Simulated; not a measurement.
**Simulated STM of H2CO on Ru(0001), hcp site**

Aim: Tersoff-Hamann images and vacuum spectra of H2CO on Ru(0001), hcp site.

Method: plane-wave DFT, PBE-D3(BJ), built-in PAW, in the first sound run; inputs show where later runs differ.

## (1) The starting structure

The cell holds 31 atoms: 27 Ru, 1 O, 1 C and 2 H. Its edges and angles: a = 8.100 Å, b = 8.100 Å, c = 23.577 Å, α = 90.0°, β = 90.0°, γ = 60.0°. Vacuum lies along c.

## (2) Relaxation

The structure is relaxed first, because levels and dipoles at a surface follow the positions of the outer atoms.

File input.yaml:

```yaml
crystal:
  lattice:
    - [8.1, 0.0, 0.0]
    - [4.05, 7.0148057707, 0.0]
    - [0.0, 0.0, 23.5768]
  atoms:
    - { symbol: Ru, position: [0.0, 0.0, 0.3605239049] }
    - { symbol: Ru, position: [0.0, 0.33333333, 0.3605239049] }
    - { symbol: Ru, position: [0.0, 0.66666667, 0.3605239049] }
    - { symbol: Ru, position: [0.33333333, 0.0, 0.3605239049] }
    - { symbol: Ru, position: [0.33333333, 0.33333333, 0.3605239049] }
    - { symbol: Ru, position: [0.33333333, 0.66666667, 0.3605239049] }
    - { symbol: Ru, position: [0.66666667, 0.0, 0.3605239049] }
    - { symbol: Ru, position: [0.66666667, 0.33333333, 0.3605239049] }
    - { symbol: Ru, position: [0.66666667, 0.66666667, 0.3605239049] }
    - { symbol: Ru, position: [0.22222222, 0.22222222, 0.4512232364] }
    - { symbol: Ru, position: [0.22222222, 0.55555556, 0.4512232364] }
    - { symbol: Ru, position: [0.22222222, 0.88888889, 0.4512232364] }
    - { symbol: Ru, position: [0.55555556, 0.22222222, 0.4512232364] }
    - { symbol: Ru, position: [0.55555556, 0.55555556, 0.4512232364] }
    - { symbol: Ru, position: [0.55555556, 0.88888889, 0.4512232364] }
    - { symbol: Ru, position: [0.88888889, 0.22222222, 0.4512232364] }
    - { symbol: Ru, position: [0.88888889, 0.55555556, 0.4512232364] }
    - { symbol: Ru, position: [0.88888889, 0.88888889, 0.4512232364] }
    - { symbol: Ru, position: [0.0, 0.0, 0.5419225679] }
    - { symbol: Ru, position: [0.0, 0.33333333, 0.5419225679] }
    - { symbol: Ru, position: [0.0, 0.66666667, 0.5419225679] }
    - { symbol: Ru, position: [0.33333333, 0.0, 0.5419225679] }
    - { symbol: Ru, position: [0.33333333, 0.33333333, 0.5419225679] }
    - { symbol: Ru, position: [0.33333333, 0.66666667, 0.5419225679] }
    - { symbol: Ru, position: [0.66666667, 0.0, 0.5419225679] }
    - { symbol: Ru, position: [0.66666667, 0.33333333, 0.5419225679] }
    - { symbol: Ru, position: [0.66666667, 0.66666667, 0.5419225679] }
    - { symbol: O, position: [0.1360572385, 0.3945521897, 0.6394760951] }
    - { symbol: C, position: [0.2230243649, 0.2206179369, 0.6394760951] }
    - { symbol: H, position: [0.1495468526, 0.1368593812, 0.6394760951] }
    - { symbol: H, position: [0.3802604329, 0.1368593812, 0.6394760951] }
kpoints:
  mp_grid: { grid: [4, 4, 1] }
hamiltonian:
  xc: pbe
  dispersion: d3bj
scf:
  occupations: { method: fermi_dirac, width: 0.1 }
  convergence: { dr2_threshold: 1.0e-08 }
efield:
  axis: 3
  dipole_correction: true
  ramp_position: 0.97
  ramp_width: 0.06
relax:
  f_tol: 0.015
  max_steps: 90
  constraints: [{ sites: [0, 1, 2, 3, 4, 5, 6, 7, 8] }]
output:
  write_potential: true
  write_density: true
  volumetric_format: npy
```

Command:

```
$ dft run input.yaml --threads 4 --pin off --max-ram 12288MiB --backend cpu --events-out ev --progress --plain --runs-dir out
```

Numbers of over 12 decimals in the logs are rounded to 6 here.

The program printed:

```text
Engine: dft, aarch64-unknown-linux-gnu
Pseudopotentials: kind: paw
Pseudopotential: Ru, paw, valence charge 16, recommended cutoff 420 eV (normal), Ru.paw
Pseudopotential: O, paw, valence charge 6, recommended cutoff 420 eV (normal), O.paw
Pseudopotential: C, paw, valence charge 4, recommended cutoff 420 eV (normal), C.paw
Pseudopotential: H, paw, valence charge 1, recommended cutoff 420 eV (normal), H.paw
Functional definition: PBE
  parameter kappa = 0.804
  parameter beta = 0.066725
  exchange = pbe_x(kappa = kappa, mu = beta*pi^2/3)
  correlation = pbe_c(beta = beta)
Crystal: 31 atoms, lattice volume = 1339.632 Å³
Basis set: ecut = 420 eV, 26233 PW (Γ), exchange–correlation on 120×120×320 points (8 copies of the dense FFT grid, shifted against one another)
Bands: 267, of which v1, the nominal top of the filled ones, is band 222 counted from 1 (221 counted from 0)
Symmetry: 2 space group operations
Space group: Cm (ITA 8), of the structure as read, at distance tolerance 1.1e-4 Å
k-points: 7 of 16 (time reversal used)
Non-local potential: Ru, projectors of the file, l = 0: 3, l = 1: 2, l = 2: 2, l = 3: 1
Non-local potential: O, projectors of the file, l = 0: 2, l = 1: 2, l = 2: 1
Non-local potential: C, projectors of the file, l = 0: 2, l = 1: 2, l = 2: 1
Non-local potential: H, projectors of the file, l = 0: 2, l = 1: 1
PAW form: soft (Blöchl's): semilocal exchange-correlation on the pseudo side does not see the compensation charge
PAW one-centre angular grid: Ru, 590 points (default); XC on 64 Gauss nodes
PAW one-centre angular grid: O, 110 points (default); XC on 64 Gauss nodes
PAW one-centre angular grid: C, 110 points (default); XC on 64 Gauss nodes
PAW one-centre angular grid: H, 110 points (default); XC on 64 Gauss nodes
Initial density: superposition of atomic densities (neutral atoms: chi_scale 0, normalization atom), corrected by the library's trained network
Initial wavefunctions: pseudopotential atomic-orbital guess
Functional: x = pbe(κ = 0.804, μ = 0.219515), c = pbe(β = 0.066725)
SCF iter   1: F=—  HF=-159566.943687 eV  |F-HF|=—  |Δ(HF+E_count)|=         —  Δρ=8.80e-3  dr2=3.72e0  ethr=1.77e-3  p=0.151 e·Å  D=2.04e-2 V/Å  ΔV_dip=-0.48 eV  dr2_dipole=6.93e-1  V_vac-E_F(+/−)=4.27/4.75 eV  ⟨swp⟩=8.3  Hψ=8181  notcnv=0  defer=1
efield: sawtooth ramp at fractional position 0.9700 (set: `efield.ramp_position`, or a place that a band, a saddle search or an elastic batch's reference lends), width 0.0600; the density the first Hamiltonian is built on has a dipole p = 0.151 e·Å; the dipole correction subtracts the counter field D = 2.04e-2 V/Å, which shifts the + side's vacuum level by -0.48 eV against the − side's; the planar-averaged density in the ramp window peaks in size at 9.6e-6 e/Å³
preconditioner: auto → LDOS  [metal: Δε(μ)=0.073 eV  Ē_g=4.548 eV  σ=0.100 eV  W_gap=0.18  n_scr=250 (ndim 8)  ℏωp=15.3 eV  f_vac=0.637  D(μ)=22.59/eV (n_scr^D=120)  β→1.0]
SCF iter   2: F=—  HF=-159566.895009 eV  |F-HF|=—  |Δ(HF+E_count)|=   4.87e-2  Δρ=6.48e-3  dr2=2.24e0  ethr=8.37e-4  p=0.116 e·Å  D=1.57e-2 V/Å  ΔV_dip=-0.37 eV  dr2_dipole=3.56e-1  V_vac-E_F(+/−)=4.53/4.90 eV  ⟨swp⟩=2.0  Hψ=3239  notcnv=0  defer=8
SCF iter   3: F=—  HF=-159566.815349 eV  |F-HF|=—  |Δ(HF+E_count)|=   7.97e-2  Δρ=1.15e-3  dr2=7.47e-2  ethr=5.04e-4  p=0.116 e·Å  D=1.57e-2 V/Å  ΔV_dip=-0.37 eV  dr2_dipole=1.50e-2  V_vac-E_F(+/−)=4.57/4.94 eV  ⟨swp⟩=2.0  Hψ=1978  notcnv=0  defer=8
SCF iter   4: F=—  HF=-159566.819204 eV  |F-HF|=—  |Δ(HF+E_count)|=   3.86e-3  Δρ=4.60e-4  dr2=6.17e-3  ethr=1.68e-5  p=0.115 e·Å  D=1.55e-2 V/Å  ΔV_dip=-0.37 eV  dr2_dipole=8.15e-5  V_vac-E_F(+/−)=4.61/4.98 eV  ⟨swp⟩=2.0  Hψ=2364  notcnv=0  defer=8
SCF iter   5: F=—  HF=-159566.819004 eV  |F-HF|=—  |Δ(HF+E_count)|=   1.99e-4  Δρ=1.23e-4  dr2=8.46e-4  ethr=1.39e-6  p=0.113 e·Å  D=1.53e-2 V/Å  ΔV_dip=-0.36 eV  dr2_dipole=9.22e-5  V_vac-E_F(+/−)=4.63/4.99 eV  ⟨swp⟩=2.0  Hψ=2768  notcnv=0  defer=8
SCF iter   6: F=—  HF=-159566.819067 eV  |F-HF|=—  |Δ(HF+E_count)|=   6.21e-5  Δρ=5.30e-5  dr2=1.27e-4  ethr=1.90e-7  p=0.114 e·Å  D=1.53e-2 V/Å  ΔV_dip=-0.36 eV  dr2_dipole=6.13e-6  V_vac-E_F(+/−)=4.64/5.00 eV  ⟨swp⟩=2.0  Hψ=2722  notcnv=0  defer=8
SCF iter   7: F=—  HF=-159566.819084 eV  |F-HF|=—  |Δ(HF+E_count)|=   1.74e-5  Δρ=2.26e-5  dr2=1.90e-5  ethr=2.87e-8  p=0.114 e·Å  D=1.53e-2 V/Å  ΔV_dip=-0.36 eV  dr2_dipole=1.72e-7  V_vac-E_F(+/−)=4.64/5.00 eV  ⟨swp⟩=2.3  Hψ=2770  notcnv=0  defer=8
SCF iter   8: F=—  HF=-159566.820242 eV  |F-HF|=—  |Δ(HF+E_count)|=   1.16e-3  Δρ=9.52e-6  dr2=2.86e-6  ethr=4.27e-9  p=0.114 e·Å  D=1.53e-2 V/Å  ΔV_dip=-0.36 eV  dr2_dipole=3.14e-8  V_vac-E_F(+/−)=4.64/5.00 eV  ⟨swp⟩=2.9  Hψ=3055  notcnv=0  defer=7
SCF iter   9: F=—  HF=-159566.820244 eV  |F-HF|=—  |Δ(HF+E_count)|=   2.21e-6  Δρ=3.80e-6  dr2=2.91e-7  ethr=6.44e-10  p=0.114 e·Å  D=1.53e-2 V/Å  ΔV_dip=-0.36 eV  dr2_dipole=8.33e-9  V_vac-E_F(+/−)=4.64/5.00 eV  ⟨swp⟩=2.6  Hψ=3206  notcnv=0  defer=7
SCF iter  10: F=—  HF=-159566.820245 eV  |F-HF|=—  |Δ(HF+E_count)|=   8.62e-7  Δρ=1.24e-6  dr2=2.36e-8  ethr=6.55e-11  p=0.114 e·Å  D=1.54e-2 V/Å  ΔV_dip=-0.36 eV  dr2_dipole=3.35e-10  V_vac-E_F(+/−)=4.64/5.00 eV  ⟨swp⟩=3.0  Hψ=3683  notcnv=0  defer=7
SCF iter  11: F=-159566.820246 eV  HF=-159566.820246 eV  |F-HF|=3.00e-8  |Δ(HF+E_count)|=   3.22e-7  Δρ=4.48e-7  dr2=4.32e-9  ethr=2.25e-12  p=0.114 e·Å  D=1.53e-2 V/Å  ΔV_dip=-0.36 eV  dr2_dipole=4.69e-11  V_vac-E_F(+/−)=4.64/5.00 eV  ⟨swp⟩=10.0  Hψ=13569  notcnv=0
SCF 1 converged in 11 iterations: F = -159566.820246 eV  dr2 = 4.32e-9
  greatest PAW one-centre occupation: 0.998 electrons in one spin orbital (limit 2), on the Ru atom at site 20 (counted from 0), in its partial waves of l = 0
relax step   1: F+E_penalty+E_count = -159566.82024556 eV  Δ(F+E_penalty+E_count) = +0.000e0 eV  max|allowed force component| = 2.451e0 eV/Å  Δτ_max = 0.0000 Å  (11 SCF iters, accepted)
Initial density: handed on by an earlier stage of this run
Initial wavefunctions: those handed on with the density
iter 1 solved again at ethr=3.03e-3 eV; its pass at ethr=3.10e-3 eV (dr2=1.34e1 eV) is discarded
SCF iter   1: F=—  HF=-159567.712956 eV  |F-HF|=—  |Δ(HF+E_count)|=         —  Δρ=1.57e-2  dr2=1.33e1  ethr=3.03e-3  p=0.114 e·Å  D=1.53e-2 V/Å  ΔV_dip=-0.36 eV  dr2_dipole=2.42e0  V_vac-E_F(+/−)=4.59/4.95 eV  ⟨swp⟩=1.0  Hψ=7498  notcnv=0
[...]
SCF iter   4: F=—  HF=-159568.507711 eV  |F-HF|=—  |Δ(HF+E_count)|=   1.19e-3  Δρ=2.89e-6  dr2=1.66e-7  ethr=7.17e-10  p=0.086 e·Å  D=1.16e-2 V/Å  ΔV_dip=-0.27 eV  dr2_dipole=1.45e-9  V_vac-E_F(+/−)=4.72/5.00 eV  ⟨swp⟩=3.3  Hψ=3323  notcnv=0  defer=8
SCF iter   5: F=—  HF=-159568.507711 eV  |F-HF|=—  |Δ(HF+E_count)|=   1.45e-7  Δρ=7.81e-7  dr2=1.70e-8  ethr=3.74e-11  p=0.086 e·Å  D=1.16e-2 V/Å  ΔV_dip=-0.27 eV  dr2_dipole=7.68e-10  V_vac-E_F(+/−)=4.72/5.00 eV  ⟨swp⟩=2.3  Hψ=2916  notcnv=0  defer=8
SCF iter   6: F=-159568.507711 eV  HF=-159568.507711 eV  |F-HF|=6.15e-8  |Δ(HF+E_count)|=   8.16e-8  Δρ=2.65e-7  dr2=1.43e-9  ethr=2.25e-12  p=0.086 e·Å  D=1.16e-2 V/Å  ΔV_dip=-0.27 eV  dr2_dipole=4.95e-11  V_vac-E_F(+/−)=4.72/5.00 eV  ⟨swp⟩=9.7  Hψ=12797  notcnv=0
SCF 12 converged in 6 iterations: F = -159568.507711 eV  dr2 = 1.43e-9
relax step  12: F+E_penalty+E_count = -159568.50771089 eV  Δ(F+E_penalty+E_count) = -5.467e-5 eV  max|allowed force component| = 1.563e-3 eV/Å  Δτ_max = 0.0021 Å  (6 SCF iters, accepted)
NSCF: frozen V_eff on 7 k-points
the band table was solved once a step of the walk had ended and its energy, with any forces and stress, was formed, with the checks that follow a solve (6458 applications of the Hamiltonian). They found nothing against the state; the energy, forces and stress were not computed again (output.eigenvalues in the input reference)
WARN: The output density's exchange-correlation potential varies sharply where the density is thin. Do not read a vacuum level from v_tot or v_xc, or from such a field of the output density. On a cell that repeats whose density bears no net charge and no dipole along the vacuum's axis use v_es (v_loc + v_h of the components); under efield.dipole_correction with no amplitude use v_es + v_field, which holds any externa [...]
SCF converged after 6 iterations
Free energy (F): -159568.507711 eV
Harris-Foulkes:  -159568.507711 eV  (|F-HF|=6.15e-8)
Internal energy: -159567.766825 eV  (E = F + TS)
E sigma→0 (E₀):  -159568.137268 eV
Entropy (-TS):   -0.740886 eV (-23.900 meV/atom)
Fermi energy:    3.159776 eV
Dipole field:    D = 0.011610 V/Å  (p = 0.085951 e·Å, saw-weighted, corrected)
Work function:   Φ+ = 4.7242 eV   Φ− = 4.9980 eV
Levels:          The Fermi level and band energies are counted from a zero that moves with the ramp; work functions are not
--- Per-component energies (eV) ---
  E_band       = -10261.048664
  E_kinetic    = 14162.086051
  E_local      = -696275.303398  (includes V_loc(G=0)·N_el)
  E_nonlocal   = 9357.764410
  E_hartree    = 337567.388918
  E_xc         = -5264.216066
  E_vxc        = -6607.424316  (∫ρ·V_xc dr)
  E_paw        = -93704.017863  (= ΣΔE_a)
  E_vpaw       = -6038.658151  (= ΣTr[D̂ρ^β])
  E_aug_tail   = -0.005395  (compensation charges beyond the density's cutoff)
  E_efield     = 0.000499  (sawtooth field / dipole correction)
  E_vefield    = 5.714736  (∫n·V_field dr)
  E_ewald      = 274600.109212
  E_disp       = -11.573192  (pairwise vdW)
  E_smearing   = -0.740886  (= −TS)
  E_closure    = -0.000000  (closes the sum)
  Σ components = -159568.507711   (vs F -159568.507711, Δ=0.00e0)
--- Forces (eV/Å), atoms counted from 1 ---
  atom   1  Ru     0.02471979     0.01510410    -0.10726795
  atom   2  Ru     0.06228934    -0.02217433     0.10314046
  atom   3  Ru    -0.00000000    -0.06401425    -0.05123949
  atom   4  Ru     0.00000000     0.05853605     0.05013149
  atom   5  Ru    -0.06228934    -0.02217433     0.10314046
  atom   6  Ru    -0.09587329     0.04414788    -0.02052162
  atom   7  Ru    -0.02471979     0.01510410    -0.10726795
  atom   8  Ru     0.00000000    -0.06888391     0.05213353
  atom   9  Ru     0.09587329     0.04414788    -0.02052162
  atom  10  Ru    -0.00000000     0.00034849     0.00013487
  atom  11  Ru    -0.00061783    -0.00058003     0.00047255
  atom  12  Ru     0.00000406    -0.00092864     0.00016773
  atom  13  Ru     0.00048269    -0.00032747     0.00011840
  atom  14  Ru    -0.00000000    -0.00061490     0.00003145
  atom  15  Ru    -0.00000406    -0.00092864     0.00016773
  atom  16  Ru    -0.00048269    -0.00032747     0.00011840
  atom  17  Ru     0.00061783    -0.00058003     0.00047255
  atom  18  Ru    -0.00000000     0.00037764    -0.00008197
  atom  19  Ru    -0.00032434     0.00066626    -0.00082844
  atom  20  Ru     0.00038185    -0.00002698    -0.00093189
  atom  21  Ru     0.00000000    -0.00046541    -0.00037204
  atom  22  Ru    -0.00000000     0.00079783     0.00018443
  atom  23  Ru    -0.00038185    -0.00002698    -0.00093189
  atom  24  Ru    -0.00011602     0.00030116    -0.00028036
  atom  25  Ru     0.00032434     0.00066626    -0.00082844
  atom  26  Ru     0.00000000     0.00066541     0.00054417
  atom  27  Ru     0.00011602     0.00030116    -0.00028036
  atom  28  O     -0.00000000     0.00156252     0.00029558
  atom  29  C      0.00000000     0.00004352     0.00113134
  atom  30  H     -0.00105495    -0.00035970    -0.00050900
  atom  31  H      0.00105495    -0.00035970    -0.00050900
  max |Σ_I F_I| component: 1.31e-5 eV/Å
--- Band table (eV; the first three rows and the last of 7) ---
  k-point 0: bands = [... 218 lower, 3.4303, 3.4330, 3.4521, 3.4616, 3.5189, 3.5253, 3.5528, 3.5631, ... 41 higher]
  k-point 1: bands = [... 218 lower, 2.8519, 2.9017, 3.0097, 3.2862, 3.3889, 3.4394, 3.4430, 3.4770, ... 41 higher]
  k-point 2: bands = [... 218 lower, 2.6641, 2.8102, 3.0907, 3.1679, 3.1923, 3.3301, 3.4005, 3.4455, ... 41 higher]
  k-point 6: bands = [... 218 lower, 2.7536, 2.7628, 2.7708, 2.9138, 3.1016, 3.1571, 3.2374, 3.3206, ... 41 higher]
--- Relaxed structure (12 steps of the walk, 12 accepted, 0 SCFs on fresh bases) ---
  F+E_penalty+E_count = -159568.50771089 eV   max|allowed force component| = 1.563e-3 eV/Å
  atoms:
    - { symbol: Ru, position: [-1.66666673070164e-9, 0.0, 0.360524] }
    - { symbol: Ru, position: [3.3333333038232382e-9, 0.333333, 0.360524] }
    - { symbol: Ru, position: [-1.6666667490561338e-9, 0.666667, 0.360524] }
    - { symbol: Ru, position: [0.333333, 0.0, 0.360524] }
    - { symbol: Ru, position: [0.333333, 0.333333, 0.360524] }
    - { symbol: Ru, position: [0.333333, 0.666667, 0.360524] }
    - { symbol: Ru, position: [0.666667, 0.0, 0.360524] }
    - { symbol: Ru, position: [0.666667, 0.333333, 0.360524] }
    - { symbol: Ru, position: [0.666667, 0.666667, 0.360524] }
    - { symbol: Ru, position: [0.222505, 0.221656, 0.447866] }
    - { symbol: Ru, position: [0.222792, 0.555726, 0.448562] }
    - { symbol: Ru, position: [0.221844, 0.888320, 0.447630] }
    - { symbol: Ru, position: [0.555456, 0.223820, 0.448553] }
    - { symbol: Ru, position: [0.555298, 0.556070, 0.448209] }
    - { symbol: Ru, position: [0.556502, 0.888320, 0.447630] }
    - { symbol: Ru, position: [0.887390, 0.223820, 0.448553] }
    - { symbol: Ru, position: [0.888149, 0.555726, 0.448562] }
    - { symbol: Ru, position: [0.888329, 0.890009, 0.449002] }
    - { symbol: Ru, position: [-0.00219388, -0.000317847, 0.535869] }
    - { symbol: Ru, position: [0.00181097, 0.336350, 0.537197] }
    - { symbol: Ru, position: [-0.00375598, 0.674179, 0.535452] }
    - { symbol: Ru, position: [0.334415, -0.0021627, 0.536999] }
    - { symbol: Ru, position: [0.328505, 0.336350, 0.537197] }
    - { symbol: Ru, position: [0.334108, 0.667496, 0.536027] }
    - { symbol: Ru, position: [0.669178, -0.000317847, 0.535869] }
    - { symbol: Ru, position: [0.665599, 0.335469, 0.536357] }
    - { symbol: Ru, position: [0.665062, 0.667496, 0.536027] }
    - { symbol: O, position: [0.177575, 0.311516, 0.609253] }
    - { symbol: C, position: [0.276295, 0.114077, 0.620606] }
    - { symbol: H, position: [0.185049, 0.071880, 0.643694] }
    - { symbol: H, position: [0.409738, 0.071880, 0.643694] }
```

It took 17 min on 4 threads of Arm Neoverse V2, shared host; peak memory 6.8 GiB.

This run has no spin polarisation, although Ru can carry a moment.

Relaxation path:

```csv
step,energy less that of the first step (eV),largest force component (eV/Å)
1,0.0000,2.4509
2,-0.4217,2.5372
3,-0.7931,0.7106
4,-0.9726,0.7365
5,-1.2173,1.3986
6,-1.4797,1.6258
7,-1.5977,0.6374
8,-1.6441,1.0776
9,-1.6758,0.3794
10,-1.6869,0.1233
11,-1.6874,0.0325
12,-1.6875,0.0016
```

Forces are held to the 2 operations that the run works with; a distortion that breaks them can't arise in this run.

The atoms that moved most (Å):

```csv
atom,dx,dy,dz,length
O28,0.000,-0.582,-0.713,0.920
C29,0.000,-0.747,-0.445,0.870
H30,0.024,-0.456,0.099,0.467
H31,-0.024,-0.456,0.099,0.467
Ru21,0.000,0.053,-0.153,0.161
Ru19,-0.019,-0.002,-0.143,0.144
Ru25,0.019,-0.002,-0.143,0.144
Ru27,-0.010,0.006,-0.139,0.139
```

Numbers from this step:

```yaml
energy_at_zero_smearing: -159568.1373 eV
work_function_upper_face: 4.724 eV
work_function_lower_face: 4.998 eV
dipole_along_the_normal: 0.08595 e·Å
step_between_the_vacuum_levels: -0.2737 eV
```

The relaxation took 12 steps and lowered the energy by 1.7 eV; the largest force on the free atoms ends at 0.0016 eV/Å.

The work function of the upper face is 4.72 eV.

(Continued in part 2 of 3.)

[Logs are printed without paths, hosts, clocks, repeated set-up lines and the standing remarks that a program may print on its own settings, such as how far it seeks lower states.]

[Hosts, paths, dates, database ids (printed as entryN), source tags and the programs' standing remarks are cut or masked in the printed files.]
